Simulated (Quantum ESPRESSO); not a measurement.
# MgS (Niningerite): modes at Γ and the response to a field, part 3 of 4

Aim: the zone-centre modes of MgS (Niningerite).

Quantum ESPRESSO 7.5; DFT LDA, scalar-relativistic, plane waves, GBRV ultrasoft pseudopotentials.

So far. Step 6 (Modes with the sum rule): The rule also moves an optical mode by 0.3 cm⁻¹. Step 7 (Modes along a direction of q (1 0 0)): The field moves one mode, from 253 to 404 cm⁻¹; the others stay.

### 9. Zone-centre response, volume × 0.94

It starts from a fresh copy of the ground state of step 8.

Contents of ph.in:

```
phonons
 &inputph
    prefix='x',
    outdir='./tmp',
    fildyn='s.dyn',
    tr2_ph=1.0d-18,
    epsil=.true.,
 /
0.000000000000 0.000000000000 0.000000000000
```

Command:

```
> OMP_NUM_THREADS=1 mpirun -n 4 ph.x -nk 4 -in ph.in > ph.out
```

What it wrote:

```text
[banners, grids, parts of the stress and lines that vanish by symmetry left out]
[banner, memory and clock lines left out]
Program PHONON v.7.5

     ./tmp/x.save/

     IMPORTANT: XC functional enforced from input :
     Exchange-correlation= PZ
                           (   1   1   0   0   0   0   0)
     Any further DFT definition will be discarded
     Please, verify this is what you really want

     G-vector sticks info

     Reading collected, re-writing distributed wavefunctions in ./tmp/

     Number and degeneracy of irreps per q-point
       N         xq(1)         xq(2)         xq(3)   N irreps
       1   0.000000000   0.000000000   0.000000000       2
        3   3

     Calculation of q =    0.0000000   0.0000000   0.0000000

     phonons

     bravais-lattice index     =            0
     lattice parameter (alat)  =       6.7125  a.u.
     unit-cell volume          =     213.8600 (a.u.)^3
     number of atoms/cell      =            2
     number of atomic types    =            2
     kinetic-energy cut-off    =      55.0000  Ry
     charge density cut-off    =     440.0000  Ry
     convergence threshold     =      1.0E-18
     beta                      =       0.7000
     number of iterations used =            4
     Exchange-correlation= PZ
                           (   1   1   0   0   0   0   0)

     celldm(1)=    6.71246  celldm(2)=    0.00000  celldm(3)=    0.00000
     celldm(4)=    0.00000  celldm(5)=    0.00000  celldm(6)=    0.00000

     crystal axes: (cart. coord. in units of alat)
               a(1) = ( -0.7071  0.0000  0.7071 )
               a(2) = (  0.0000  0.7071  0.7071 )
               a(3) = ( -0.7071  0.7071  0.0000 )

     reciprocal axes: (cart. coord. in units 2 pi/alat)
               b(1) = ( -0.7071 -0.7071  0.7071 )
               b(2) = (  0.7071  0.7071  0.7071 )
               b(3) = ( -0.7071  0.7071 -0.7071 )

     Atoms inside the unit cell:

     Cartesian axes

     site n.  atom      mass           positions (alat units)
        1  Mg     24.3050   tau(    1) = (    0.00000    0.00000    0.00000  )
        2  S      32.0600   tau(    2) = (   -0.70711    0.70711    0.70711  )

     Computing dynamical matrix for
                    q = (   0.0000000   0.0000000   0.0000000 )

     49 Sym.Ops. (with q -> -q+G )

     G cutoff =  502.1760  (  33487 G-vectors)     FFT grid: ( 45, 45, 45)
     G cutoff =  251.0880  (  11791 G-vectors)  smooth grid: ( 32, 32, 32)
     number of k points=    29
                       cart. coord. in units 2pi/alat
        k(    1) = (   0.0000000   0.0000000   0.0000000), wk =   0.0039062
        k(    2) = (  -0.0883883   0.0883883  -0.0883883), wk =   0.0312500
        k(    3) = (  -0.1767767   0.1767767  -0.1767767), wk =   0.0312500
        [... further k-points left out ...]

     PseudoPot. # 1 for Mg read from file:
     ./pseudo/Mg.upf
     Pseudo is Ultrasoft, Zval = 10.0
     Using radial grid of  821 points,  7 beta functions with:
                l(1) =   0
                l(2) =   0
                l(3) =   0
                l(4) =   1
                l(5) =   1
                l(6) =   2
                l(7) =   2
     Q(r) pseudized with  8 coefficients,  rinner =    1.200   1.200   1.200
                                                       1.200   1.200

     PseudoPot. # 2 for S  read from file:
     ./pseudo/S.upf
     Pseudo is Ultrasoft + core correction, Zval =  6.0
     Using radial grid of  907 points,  6 beta functions with:
                l(1) =   0
                l(2) =   0
                l(3) =   1
                l(4) =   1
                l(5) =   2
                l(6) =   2
     Q(r) pseudized with  8 coefficients,  rinner =    1.300   1.300   1.300
                                                       1.300   1.300

     Mode symmetry, O_h (m-3m)  point group:

     Electric field:
     Dielectric constant
     Born effective charges as d Force / d E

     Atomic displacements:
     There are    2 irreducible representations

     Representation     1      3 modes -  To be done

     Representation     2      3 modes -  To be done

     Alpha used in Ewald sum =   2.8000

     Electric Fields Calculation

      iter #   1   av.it.:   6.7
      thresh= 1.000E-02 alpha_mix =  0.700 |ddv_scf|^2 =  1.693E-07

      iter #   2   av.it.:  13.5
      thresh= 4.115E-05 alpha_mix =  0.700 |ddv_scf|^2 =  1.672E-08

      iter #   3   av.it.:  12.7
      thresh= 1.293E-05 alpha_mix =  0.700 |ddv_scf|^2 =  4.782E-11

      iter #   4   av.it.:  14.1
      thresh= 6.915E-07 alpha_mix =  0.700 |ddv_scf|^2 =  3.251E-13

      iter #   5   av.it.:  13.2
      thresh= 5.702E-08 alpha_mix =  0.700 |ddv_scf|^2 =  6.558E-15

      iter #   6   av.it.:  14.0
      thresh= 8.098E-09 alpha_mix =  0.700 |ddv_scf|^2 =  8.857E-18

      iter #   7   av.it.:  14.8
      thresh= 2.976E-10 alpha_mix =  0.700 |ddv_scf|^2 =  1.640E-19

     End of electric fields calculation

          Dielectric constant in cartesian axis

          (       5.671079962       0.000000000       0.000000000 )
          (       0.000000000       5.671079962      -0.000000000 )
          (       0.000000000      -0.000000000       5.671079962 )

          Effective charges (d Force / dE) in cartesian axis without acoustic sum rule applied (asr)

           atom    1  Mg    Mean Z*:        2.23837
      Ex  (        2.23837        0.00000        0.00000 )
      Ey  (        0.00000        2.23837       -0.00000 )
      Ez  (        0.00000       -0.00000        2.23837 )
           atom    2  S     Mean Z*:       -2.25042
      Ex  (       -2.25042        0.00000        0.00000 )
      Ey  (        0.00000       -2.25042       -0.00000 )
      Ez  (        0.00000       -0.00000       -2.25042 )

          Effective charges Sum: Mean:       -0.01205
             -0.01205        0.00000        0.00000
              0.00000       -0.01205       -0.00000
              0.00000       -0.00000       -0.01205

          Effective charges (d Force / dE) in cartesian axis with asr applied:
           atom    1  Mg    Mean Z*:        2.24439
      E*x (        2.24439       -0.00000        0.00000 )
      E*y (       -0.00000        2.24439        0.00000 )
      E*z (        0.00000       -0.00000        2.24439 )
           atom    2  S     Mean Z*:       -2.24439
      E*x (       -2.24439        0.00000       -0.00000 )
      E*y (        0.00000       -2.24439       -0.00000 )
      E*z (       -0.00000        0.00000       -2.24439 )

     Representation #   1 modes #   1   2   3

     Self-consistent Calculation

      iter #   1   av.it.:   6.6
      thresh= 1.000E-02 alpha_mix =  0.700 |ddv_scf|^2 =  1.160E-07

      iter #   2   av.it.:  14.4
      thresh= 3.405E-05 alpha_mix =  0.700 |ddv_scf|^2 =  1.091E-08

      iter #   3   av.it.:  13.2
      thresh= 1.044E-05 alpha_mix =  0.700 |ddv_scf|^2 =  1.727E-10

      iter #   4   av.it.:  13.7
      thresh= 1.314E-06 alpha_mix =  0.700 |ddv_scf|^2 =  2.738E-13

      iter #   5   av.it.:  15.2
      thresh= 5.233E-08 alpha_mix =  0.700 |ddv_scf|^2 =  5.961E-15

      iter #   6   av.it.:  14.7
      thresh= 7.721E-09 alpha_mix =  0.700 |ddv_scf|^2 =  5.601E-18

      iter #   7   av.it.:  16.1
      thresh= 2.367E-10 alpha_mix =  0.700 |ddv_scf|^2 =  2.052E-19

     End of self-consistent calculation

     Convergence has been achieved

     Representation #   2 modes #   4   5   6

     Self-consistent Calculation

      iter #   1   av.it.:   8.0
      thresh= 1.000E-02 alpha_mix =  0.700 |ddv_scf|^2 =  1.922E-06

      iter #   2   av.it.:  14.0
      thresh= 1.386E-04 alpha_mix =  0.700 |ddv_scf|^2 =  3.579E-08

      iter #   3   av.it.:  14.9
      thresh= 1.892E-05 alpha_mix =  0.700 |ddv_scf|^2 =  2.536E-09

      iter #   4   av.it.:  14.4
      thresh= 5.036E-06 alpha_mix =  0.700 |ddv_scf|^2 =  2.390E-11

      iter #   5   av.it.:  15.4
      thresh= 4.888E-07 alpha_mix =  0.700 |ddv_scf|^2 =  6.698E-14

      iter #   6   av.it.:  14.3
      thresh= 2.588E-08 alpha_mix =  0.700 |ddv_scf|^2 =  8.563E-17

      iter #   7   av.it.:  14.6
      thresh= 9.254E-10 alpha_mix =  0.700 |ddv_scf|^2 =  2.733E-18

      iter #   8   av.it.:  15.1
      thresh= 1.653E-10 alpha_mix =  0.700 |ddv_scf|^2 =  3.075E-21

     End of self-consistent calculation

     Convergence has been achieved

     Number of q in the star =    1
     List of q in the star:
          1   0.000000000   0.000000000   0.000000000

          Dielectric constant in cartesian axis

          (       5.671079962       0.000000000       0.000000000 )
          (       0.000000000       5.671079962      -0.000000000 )
          (       0.000000000      -0.000000000       5.671079962 )

          Effective charges (d Force / dE) in cartesian axis without acoustic sum rule applied (asr)

           atom    1  Mg    Mean Z*:        2.23837
      Ex  (        2.23837        0.00000        0.00000 )
      Ey  (        0.00000        2.23837       -0.00000 )
      Ez  (        0.00000       -0.00000        2.23837 )
           atom    2  S     Mean Z*:       -2.25042
      Ex  (       -2.25042        0.00000        0.00000 )
      Ey  (        0.00000       -2.25042       -0.00000 )
      Ez  (        0.00000       -0.00000       -2.25042 )

          Effective charges Sum: Mean:       -0.01205
             -0.01205        0.00000        0.00000
              0.00000       -0.01205       -0.00000
              0.00000       -0.00000       -0.01205

          Effective charges (d Force / dE) in cartesian axis with asr applied:
           atom    1  Mg    Mean Z*:        2.24439
      E*x (        2.24439       -0.00000        0.00000 )
      E*y (       -0.00000        2.24439        0.00000 )
      E*z (        0.00000       -0.00000        2.24439 )
           atom    2  S     Mean Z*:       -2.24439
      E*x (       -2.24439        0.00000       -0.00000 )
      E*y (        0.00000       -2.24439       -0.00000 )
      E*z (       -0.00000        0.00000       -2.24439 )

     Diagonalizing the dynamical matrix

     q = (    0.000000000   0.000000000   0.000000000 )

 **************************************************************************
     freq (    1) =      -0.332678 [THz] =     -11.096946 [cm-1]
     freq (    2) =      -0.332678 [THz] =     -11.096946 [cm-1]
     freq (    3) =      -0.332678 [THz] =     -11.096946 [cm-1]
     freq (    4) =       8.856143 [THz] =     295.409128 [cm-1]
     freq (    5) =       8.856143 [THz] =     295.409128 [cm-1]
     freq (    6) =       8.856143 [THz] =     295.409128 [cm-1]
 **************************************************************************

     Mode symmetry, O_h (m-3m)  point group:

     freq (   1-   3) =        -11.1  [cm-1]   --> T_1u G_15  G_4- I
     freq (   4-   6) =        295.4  [cm-1]   --> T_1u G_15  G_4- I
```

The job ended after 49 s (4 MPI ranks of Arm Neoverse V2, shared host).

This step gave:

```
miss of the charge sum rule                                       : 0.01205 e
largest acoustic frequency at the zone centre before the sum rule : -11.1 cm⁻¹
highest optical zone-centre mode (no LO-TO term)                  : 295.4 cm⁻¹
lowest optical zone-centre mode                                   : 295.4 cm⁻¹
mean high-frequency dielectric constant                           : 5.671
largest Born charge in size (third of the trace)                  : 2.250 e
```

Born charge (rows field, columns displacement), before the sum rule (e), principal values of the symmetric part by kind of site:

```tsv
atom	atoms with these values	low	middle	high	mean
Mg1	1	2.24	2.24	2.24	2.24
S2	1	-2.25	-2.25	-2.25	-2.25
```

In full for Mg1:

```
2.24 0.00 0.00
0.00 2.24 0.00
0.00 0.00 2.24
```

High-frequency dielectric tensor:

```
5.67 0.00 0.00
0.00 5.67 0.00
0.00 0.00 5.67
```

The highest optical mode without the LO-TO term lies at 295.4 cm⁻¹.

### 10. Self-consistent run for the response, volume × 0.97

Contents of scf.in:

```
 &control
    calculation='scf',
    prefix='x',
    outdir='./tmp',
    pseudo_dir='./pseudo',
    tprnfor=.true.,
    tstress=.true.,
 /
 &system
    ibrav=0,
    nat=2,
    ntyp=2,
    ecutwfc=55.0,
    ecutrho=440.0,
    occupations='fixed',
    nbnd=10,
 /
 &electrons
    conv_thr=1.0d-12,
    mixing_beta=0.7,
    electron_maxstep=100,
 /
ATOMIC_SPECIES
 Mg     24.3050  Mg.upf
 S      32.0600  S.upf
CELL_PARAMETERS angstrom
    -2.538140219    0.000000000    2.538140219
     0.000000000    2.538140219    2.538140219
    -2.538140219    2.538140219    0.000000000
ATOMIC_POSITIONS crystal
 Mg     0.000000000   0.000000000   0.000000000
 S      0.500000000   0.500000000   0.500000000
K_POINTS automatic
 8 8 8 0 0 0
```

Command:

```
> OMP_NUM_THREADS=1 mpirun -n 4 pw.x -nk 4 -in scf.in > scf.out
```

What it wrote:

```text
[banners, grids, parts of the stress and lines that vanish by symmetry left out]
[banner, memory and clock lines left out]
Program PWSCF v.7.5

[...]
kinetic-energy cutoff     =      55.0000  Ry
     charge density cutoff     =     440.0000  Ry
     scf convergence threshold =      1.0E-12
[...]
Exchange-correlation=  SLA  PZ   NOGX NOGC
                           (   1   1   0   0   0   0   0)
[...]
48 Sym. Ops., with inversion, found
[...]
number of k points=    29
[...]
End of self-consistent calculation
[...]
highest occupied, lowest unoccupied level (ev):     6.9138    9.6256
!    total energy              =    -149.37569921 Ry
[...]
convergence has been achieved in  13 iterations
[...]
atom    1 type  1   force =     0.00000000   -0.00000000   -0.00000000
     atom    2 type  2   force =    -0.00000000   -0.00000000   -0.00000000
     Total force =     0.000000     Total SCF correction =     0.000000
[...]
total   stress  (Ry/bohr**3)                   (kbar)     P=       27.41
[...]
XML data file, charge density, pseudopotentials, collected wavefunctions
```

It took 5.5 s on 4 MPI ranks; 21 s of CPU time.

Read from the output:

| Quantity | Value |
| --- | --- |
| volume per atom | 16.35 Å³ |
| pressure | 2.741 GPa |
| gap on the k-mesh | 2.712 eV |

### 11. Zone-centre response, volume × 0.97

It starts from a fresh copy of the ground state of step 10.

ph.in is that of step 9.

Command:

```
> OMP_NUM_THREADS=1 mpirun -n 4 ph.x -nk 4 -in ph.in > ph.out
```

What it wrote:

```text
[banners, grids, parts of the stress and lines that vanish by symmetry left out]
[banner, memory and clock lines left out]
Program PHONON v.7.5

[...]
Exchange-correlation= PZ
                           (   1   1   0   0   0   0   0)
[...]
kinetic-energy cut-off    =      55.0000  Ry
     charge density cut-off    =     440.0000  Ry
     convergence threshold     =      1.0E-18
[...]
Exchange-correlation= PZ
                           (   1   1   0   0   0   0   0)
[...]
q = (   0.0000000   0.0000000   0.0000000 )
     49 Sym.Ops. (with q -> -q+G )
     G cutoff =  512.8046  (  34333 G-vectors)     FFT grid: ( 45, 45, 45)
     G cutoff =  256.4023  (  12051 G-vectors)  smooth grid: ( 36, 36, 36)
     number of k points=    29
[...]
Mode symmetry, O_h (m-3m)  point group:
[...]
Dielectric constant
[...]
End of electric fields calculation
          Dielectric constant in cartesian axis
[...]
Ey  (        0.00000        2.26872       -0.00000 )
      Ez  (        0.00000       -0.00000        2.26872 )
           atom    2  S     Mean Z*:       -2.28004
      Ex  (       -2.28004       -0.00000        0.00000 )
      Ey  (       -0.00000       -2.28004       -0.00000 )
      Ez  (        0.00000       -0.00000       -2.28004 )
          Effective charges Sum: Mean:       -0.01132
[...]
Effective charges (d Force / dE) in cartesian axis with asr applied:
           atom    1  Mg    Mean Z*:        2.27438
[...]
atom    2  S     Mean Z*:       -2.27438
[...]
q = (    0.000000000   0.000000000   0.000000000 )
[...]
freq (    1) =      -0.333812 [THz] =     -11.134774 [cm-1]
     freq (    2) =      -0.333812 [THz] =     -11.134774 [cm-1]
     freq (    3) =      -0.333812 [THz] =     -11.134774 [cm-1]
     freq (    4) =       8.200017 [THz] =     273.523111 [cm-1]
     freq (    5) =       8.200017 [THz] =     273.523111 [cm-1]
     freq (    6) =       8.200017 [THz] =     273.523111 [cm-1]
[...]
Mode symmetry, O_h (m-3m)  point group:
     freq (   1-   3) =        -11.1  [cm-1]   --> T_1u G_15  G_4- I
     freq (   4-   6) =        273.5  [cm-1]   --> T_1u G_15  G_4- I
```

It took 71 s on 4 MPI ranks; 4.8 min of CPU time.

Numbers from this step:

```yaml
miss_of_the_charge_sum_rule: 0.01132 e
largest_acoustic_frequency_at_the_zone_centre_before_the_sum_rule: -11.13 cm⁻¹
highest_optical_zone_centre_mode_no_lo_to_term: 273.5 cm⁻¹
lowest_optical_zone_centre_mode: 273.5 cm⁻¹
mean_high_frequency_dielectric_constant: 5.654
largest_born_charge_in_size_third_of_the_trace: 2.28 e
```

Born charge (rows field, columns displacement), before the sum rule (e), principal values of the symmetric part by kind of site:

```tsv
atom	atoms with these values	low	middle	high	mean
Mg1	1	2.27	2.27	2.27	2.27
S2	1	-2.28	-2.28	-2.28	-2.28
```

In full for Mg1:

```
2.27 0.00 0.00
0.00 2.27 0.00
0.00 0.00 2.27
```

The highest optical mode without the LO-TO term lies at 273.5 cm⁻¹, -21.9 from the run before.

### 12. Ground state, volume × 1.03

Edit scf.in of step 10 so:

```diff
@@ -26,5 +26,5 @@
 CELL_PARAMETERS angstrom
-    -2.538140219    0.000000000    2.538140219
-     0.000000000    2.538140219    2.538140219
-    -2.538140219    2.538140219    0.000000000
+    -2.589429598    0.000000000    2.589429598
+     0.000000000    2.589429598    2.589429598
+    -2.589429598    2.589429598    0.000000000
 ATOMIC_POSITIONS crystal
```

Command:

```
> OMP_NUM_THREADS=1 mpirun -n 4 pw.x -nk 4 -in scf.in > scf.out
```

What it wrote:

```text
[banners, grids, parts of the stress and lines that vanish by symmetry left out]
[banner, memory and clock lines left out]
Program PWSCF v.7.5

[...]
kinetic-energy cutoff     =      55.0000  Ry
     charge density cutoff     =     440.0000  Ry
     scf convergence threshold =      1.0E-12
[...]
Exchange-correlation=  SLA  PZ   NOGX NOGC
                           (   1   1   0   0   0   0   0)
[...]
48 Sym. Ops., with inversion, found
[...]
number of k points=    29
[...]
End of self-consistent calculation
[...]
highest occupied, lowest unoccupied level (ev):     6.1954    8.7851
!    total energy              =    -149.37580794 Ry
[...]
convergence has been achieved in  13 iterations
[...]
atom    1 type  1   force =    -0.00000000    0.00000000   -0.00000000
     atom    2 type  2   force =    -0.00000000    0.00000000   -0.00000000
     Total force =     0.000000     Total SCF correction =     0.000000
[...]
total   stress  (Ry/bohr**3)                   (kbar)     P=      -22.86
[...]
XML data file, charge density, pseudopotentials, collected wavefunctions
```

Run time: 5.7 s. Hardware: 4 MPI ranks; 22 s of CPU time.

Numbers from this step:

| Quantity | Value |
| --- | --- |
| volume per atom | 17.36 Å³ |
| pressure | -2.286 GPa |
| gap on the k-mesh | 2.590 eV |

(Part 3 of 4 ends here.)

[Host names and launcher messages were left out of these logs when they were recorded.]

[Logs are printed without paths, hosts, clocks, repeated set-up lines and the standing remarks that a program may print on its own settings, such as how far it seeks lower states.]

[Hosts, paths, dates, database ids (printed as entryN), source tags and the programs' standing remarks are cut or masked in the printed files.]
